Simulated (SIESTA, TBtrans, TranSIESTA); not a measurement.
# Green-function transport: 1,2-ethanedithiolate between two Na chains (relaxed at zero bias, lead layers held), part 4 of 4

Aim: the current through 1,2-ethanedithiolate between two Na chains (relaxed at zero bias, lead layers held) as the bias grows, with the potential solved under bias. The current runs along the third cell vector; the first and last atoms are layers of the leads.

SIESTA 5.4.2, TranSIESTA 5.4.2 and TBtrans 5.4.2; PBE, numerical atomic orbitals (DZP), PseudoDojo norm-conserving files converted to PSML; Green functions with half-infinite leads (the session's first sound run).

So far, transmission at the Fermi level: step 5 (T(E) at 0 V) 0.00378; step 8 (case bias reversed, bias -0.3 V) 0.00658. Also open channels of the lead: step 5 1.000.

**9. The open system under bias**

This step: PBE, numerical atomic orbitals (DZP), PseudoDojo norm-conserving files converted to PSML; open system by non-equilibrium Green functions (TranSIESTA 5.4.2).

The bias moves on to -0.6 V from the last converged density.

DEV.fdf reads:

```
SystemLabel DEV
NumberOfAtoms 18
NumberOfSpecies 4
%block ChemicalSpeciesLabel
  1 11 Na
  2 16 S
  3 1 H
  4 6 C
%endblock ChemicalSpeciesLabel
LatticeConstant 1.0 Ang
%block LatticeVectors
  9.406386 0.000000 0.000000
  0.000000 9.000000 0.000000
  0.000000 0.000000 38.239336
%endblock LatticeVectors
AtomicCoordinatesFormat Ang
%block AtomicCoordinatesAndAtomicSpecies
  4.703193 4.500000 1.650000 1
  4.703193 4.500000 4.950000 1
  4.703193 4.500000 8.250000 1
  4.703777 4.496984 11.572322 1
  4.556748 4.406288 15.349647 1
  5.649952 5.486951 17.331360 2
  5.615146 3.350600 18.601114 3
  3.233962 4.245903 18.676882 3
  5.406955 4.428981 18.810187 4
  3.999431 4.571038 19.429143 4
  6.172424 4.754113 19.562443 3
  3.791241 5.649415 19.638215 3
  3.756432 3.513060 20.907968 2
  4.849641 4.593711 22.889691 1
  4.702609 4.503016 26.667013 1
  4.703193 4.500000 29.989336 1
  4.703193 4.500000 33.289336 1
  4.703193 4.500000 36.589336 1
%endblock AtomicCoordinatesAndAtomicSpecies
XC.Functional GGA
XC.Authors PBE
PAO.BasisSize DZP
PAO.EnergyShift 0.01 Ry
PAO.SplitNorm 0.15
Mesh.Cutoff 300 Ry
ElectronicTemperature 300 K
Spin non-polarized
MaxSCFIterations 120
SCF.MustConverge true
SCF.DM.Tolerance 0.002
SCF.H.Tolerance 0.03 eV
TS.SCF.DM.Tolerance 0.0001
TS.SCF.H.Tolerance 3.675e-04 Ry
SCF.Mixer.Method Pulay
SCF.Mixer.Weight 0.1
SCF.Mixer.History 4
WriteMullikenPop 1
%block kgrid.MonkhorstPack
  1 0 0 0.0
  0 1 0 0.0
  0 0 4 0.0
%endblock kgrid.MonkhorstPack
%block TS.Elecs
  Left
  Right
%endblock TS.Elecs
%block TS.Elec.Left
  HS ELEC.TSHS
  DM-init bulk
  chemical-potential Left
  semi-inf-direction -A3
  electrode-position 1
  bulk true
  Eta 0.0001 eV
  Out-of-core true
  tbt.Out-of-core false
%endblock TS.Elec.Left
%block TS.Elec.Right
  HS ELEC.TSHS
  DM-init bulk
  chemical-potential Right
  semi-inf-direction +A3
  electrode-position end -1
  bulk true
  Eta 0.0001 eV
  Out-of-core true
  tbt.Out-of-core false
%endblock TS.Elec.Right
%block TS.ChemPots
  Left
  Right
%endblock TS.ChemPots
%block TS.ChemPot.Left
  mu V/2
  contour.eq
    begin
      C-Left
      T-Left
    end
%endblock TS.ChemPot.Left
%block TS.Contour.C-Left
  part circle
  from -80.0 eV + V/2 to -10 kT + V/2
  points 40
  method g-legendre
%endblock TS.Contour.C-Left
%block TS.Contour.T-Left
  part tail
  from prev to inf
  points 10
  method g-fermi
%endblock TS.Contour.T-Left
%block TS.ChemPot.Right
  mu -V/2
  contour.eq
    begin
      C-Right
      T-Right
    end
%endblock TS.ChemPot.Right
%block TS.Contour.C-Right
  part circle
  from -80.0 eV - V/2 to -10 kT - V/2
  points 40
  method g-legendre
%endblock TS.Contour.C-Right
%block TS.Contour.T-Right
  part tail
  from prev to inf
  points 10
  method g-fermi
%endblock TS.Contour.T-Right
TS.Elecs.Neglect.Principal true
TS.Contours.Eq.Pole 2.5 eV
%block TS.Contours.nEq
  neq
%endblock TS.Contours.nEq
%block TS.Contour.nEq.neq
  part line
  from -|V|/2 - 5 kT to |V|/2 + 5 kT
  delta 0.02 eV
  method mid-rule
%endblock TS.Contour.nEq.neq
SaveElectrostaticPotential true
DM.UseSaveDM true
SolutionMethod transiesta
TS.Voltage -0.6 eV
TS.SCF.dQ.Converge false
TS.Contours.nEq.Eta 0.005 eV
```

The run is started by

```
> OMP_NUM_THREADS=1 mpirun -n 4 siesta DEV.fdf > reverse.scf-0.6.out
```

What it wrote:

```text
[set-up: chosen lines alone; mixer, timer, moment and ruler lines and repeats of a warning are left out throughout]
                           *  WELCOME TO SIESTA  *
reinit: Reading from file DEV.fdf
reinit: System Label: DEV
Semicore shell(s) with  8 electrons included in the valence for Na
# WARNING: This information might be incomplete!
siesta: System type = slab
initatomlists: Number of atoms, orbitals, and projectors:     18   162   152
redata: Spin configuration                          = none
redata: Mesh Cutoff                                 =   300.0000 Ry
redata: Max. number of SCF Iter                     =      120
Total number of electrons:   114.000000
siesta: k-grid: Number of k-points = 3
ts: Voltage                                         =   -0.6000 Volts
ts: Electronic temperature                          =  300.000000 K
ts: Solution method                                 =    BTD
ts:           >> Electrodes <<
ts: >> Left
ts:   Semi-infinite direction for electrode         = negative wrt. E3
ts:   Chemical shift                                =   -0.300000 eV
ts:   Electronic temperature                        =  300.000000 K
ts:   Bulk H, S in electrode region                 =    T
ts: >> Right
ts:   Semi-infinite direction for electrode         = positive wrt. E3
ts:   Chemical shift                                =    0.300000 eV
ts:   Electronic temperature                        =  300.000000 K
ts:   Bulk H, S in electrode region                 =    T
ts:            >> Residual contour <<
ts:    Number of poles                              =   16
ts:    Number of poles                              =   16
ts:          >> Equilibrium contour <<
ts:         >> non-Equilibrium contour <<
 Left principal cell is perfect!
 Right principal cell is perfect!
Attempting to read DM, EDM from TSDE file... Succeeded...
                     *  WELCOME TO TRANSIESTA  *
InitMesh: MESH = 100 x 96 x 400 = 3840000
InitMesh: Mesh cutoff (required, used) =   300.000   302.414 Ry
[...]
transiesta: Charge distribution, target =    114.00000
Total charge                  [Q]  :    114.03716
Device                        [D]  :     59.60722
Left                          [E1] :    26.67017
Left                 / device [C1] :     0.38120
Right                         [E2] :    26.67017
Right                / device [C2] :     0.37856
Other                         [O]  :      0.32983
Excess charge                [dQ]  :  3.71598E-02
ts-q:         D        E1        C1        E2        C2         dQ
ts-q:    59.256    26.670     0.328    26.670     0.390 -0.357E+00
[...]
iscf     Eharris(eV)        E_KS(eV)     FreeEng(eV)     dDmax    Ef(eV) dHmax(eV)
ts-scf:    1   -15543.854105   -15547.877330   -15547.877330  0.394112 -2.658753  6.277052
ts-q:    60.281    26.670     0.384    26.670     0.345  0.681E+00
ts-scf:    2   -15550.613804   -15552.020702   -15552.020702  0.495170 -2.658753  5.801609
[... further lines left out ...]
ts-scf:  118   -15550.378793   -15550.378320   -15550.378320  0.003058 -2.658753  0.025695
ts-q:    59.610    26.670     0.380    26.670     0.376  0.361E-01
ts-scf:  119   -15550.378358   -15550.378337   -15550.378337  0.000641 -2.658753  0.025730
ts-q:    59.610    26.670     0.380    26.670     0.376  0.361E-01
ts-scf:  120   -15550.378544   -15550.378435   -15550.378435  0.000911 -2.658753  0.025771
SCF_NOT_CONV: SCF did not converge in maximum number of steps (required).
[...]
Stopping Program from Node:    0
```

It took 2.2 min on 4 MPI ranks of Arm Neoverse V1, shared host; peak memory 1.3 GiB.

No converged result was reached; the numbers in the log don't describe the system.

Under bias the cycle did not settle; smaller steps in voltage or gentler mixing are the usual cure. The sweep ends here.

**10. The junction at zero bias**

Changed here: weight 0.3, history 3. The mixing changes the road to self-consistency and should leave the result alone.

Edit DEV.fdf of step 9 so:

```diff
@@ -44,3 +44,3 @@
 Spin non-polarized
-MaxSCFIterations 120
+MaxSCFIterations 200
 SCF.MustConverge true
@@ -49,6 +49,6 @@
 TS.SCF.DM.Tolerance 0.0001
-TS.SCF.H.Tolerance 3.675e-04 Ry
+TS.SCF.H.Tolerance 2.205e-04 Ry
 SCF.Mixer.Method Pulay
-SCF.Mixer.Weight 0.1
-SCF.Mixer.History 4
+SCF.Mixer.Weight 0.3
+SCF.Mixer.History 3
 WriteMullikenPop 1
@@ -143,3 +143,3 @@
 SolutionMethod transiesta
-TS.Voltage -0.6 eV
+TS.Voltage 0 eV
 TS.SCF.dQ.Converge false
```

The run is started by

```
> OMP_NUM_THREADS=1 mpirun -n 4 siesta DEV.fdf > main.v0.scf0.out
```

What it wrote:

```text
[set-up: chosen lines alone; mixer, timer, moment and ruler lines and repeats of a warning are left out throughout]
                           *  WELCOME TO SIESTA  *
reinit: Reading from file DEV.fdf
reinit: System Label: DEV
Semicore shell(s) with  8 electrons included in the valence for Na
# WARNING: This information might be incomplete!
siesta: System type = slab
initatomlists: Number of atoms, orbitals, and projectors:     18   162   152
redata: Spin configuration                          = none
redata: Mesh Cutoff                                 =   300.0000 Ry
redata: Max. number of SCF Iter                     =      200
Total number of electrons:   114.000000
siesta: k-grid: Number of k-points = 3
ts: Voltage                                         =    0.0000 Volts
ts: Electronic temperature                          =  300.000000 K
ts: Solution method                                 =    BTD
ts:           >> Electrodes <<
ts: >> Left
ts:   Semi-infinite direction for electrode         = negative wrt. E3
ts:   Chemical shift                                =    0.000000 eV
ts:   Electronic temperature                        =  300.000000 K
ts:   Bulk H, S in electrode region                 =    T
ts: >> Right
ts:   Semi-infinite direction for electrode         = positive wrt. E3
ts:   Chemical shift                                =    0.000000 eV
ts:   Electronic temperature                        =  300.000000 K
ts:   Bulk H, S in electrode region                 =    T
ts:            >> Residual contour <<
ts:    Number of poles                              =   16
ts:          >> Equilibrium contour <<
 Left principal cell is perfect!
 Right principal cell is perfect!
Attempting to read DM, EDM from TSDE file... Failed...
Attempting to read DM from file... Failed...
transiesta: Initialization run using siesta
InitMesh: MESH = 100 x 96 x 400 = 3840000
InitMesh: Mesh cutoff (required, used) =   300.000   302.414 Ry
[...]
iscf     Eharris(eV)        E_KS(eV)     FreeEng(eV)     dDmax    Ef(eV) dHmax(eV)
   scf:    1   -13414.360362   -13410.742405   -13410.744305  1.890566 -2.699968 15.447676
   scf:    2   -13404.247167   -13411.060948   -13411.061696  0.423969 -2.236031 11.003707
   scf:    3   -13387.815897   -13408.335205   -13408.336545  0.610845 -3.128495 15.506435
   scf:    4   -13319.945208   -13388.883107   -13388.904824  0.899243 -2.066371 31.772769
   scf:    5   -13407.481260   -13414.657481   -13414.658843  0.881594 -2.657273  4.052244
[... further lines left out ...]
ts-scf:  198   -16089.357569   -15547.105175   -15547.105175 44.502682 -2.658563 18.448863
ts-q:    58.980    26.670     0.383    26.670    -0.154 -0.112E+01
ts-scf:  199   -15538.557538   -15544.901654   -15544.901654  0.367354 -2.658563 20.704140
ts-q:    58.436    26.670    -0.351    26.670    -0.133 -0.238E+01
ts-scf:  200   -15525.330562   -15542.645273   -15542.645273  1.067995 -2.658563 15.339034
SCF_NOT_CONV: SCF did not converge in maximum number of steps (required).
[...]
Stopping Program from Node:    0
```

Run time: 3.9 min. Hardware: 4 MPI ranks; peak memory 1.3 GiB.

The run stopped without converging, so none of its numbers is a property of the system.

The cycle did not settle within its cap; gentler mixing or a higher electronic temperature are the usual first tries.

**11. Summary of results**

| Item | Value |
| --- | --- |
| conductance, first run | 0.00389 G₀ |
| largest force component left on a free atom in the relaxation shown, at its settings | 0.0442 eV/Å |

The zero-bias conductance is 0.00389 G0; for this first case no current-voltage curve was obtained, because fewer than two biased runs ended. The junction passes 0.39 % of what the lead's channels allow, which is tunnelling. Semilocal functionals misplace molecular levels, as a rule towards the Fermi level. In the first case T(E) lies between 0.0013 and 0.014 within 0.08 eV of the Fermi level, so small shifts of the levels move the conductance much. The leads are evenly spaced chains of single atoms, an idealisation: real ones can dimerise or buckle, and some carry moments. Of the session's 13 records, 4 are not shown: repeated electrode runs and relaxations, cycles of the same form as earlier ones, some side tests of settings, or summaries that rest on unsound runs.

[Logs are printed without paths, hosts, clocks, repeated set-up lines and the standing remarks that a program may print on its own settings, such as how far it seeks lower states.]

[Hosts, paths, dates, database ids (printed as entryN), source tags and the programs' standing remarks are cut or masked in the printed files.]

[The hand estimate by Mott's formula is printed only where it lies within 25 % of the full integral.]
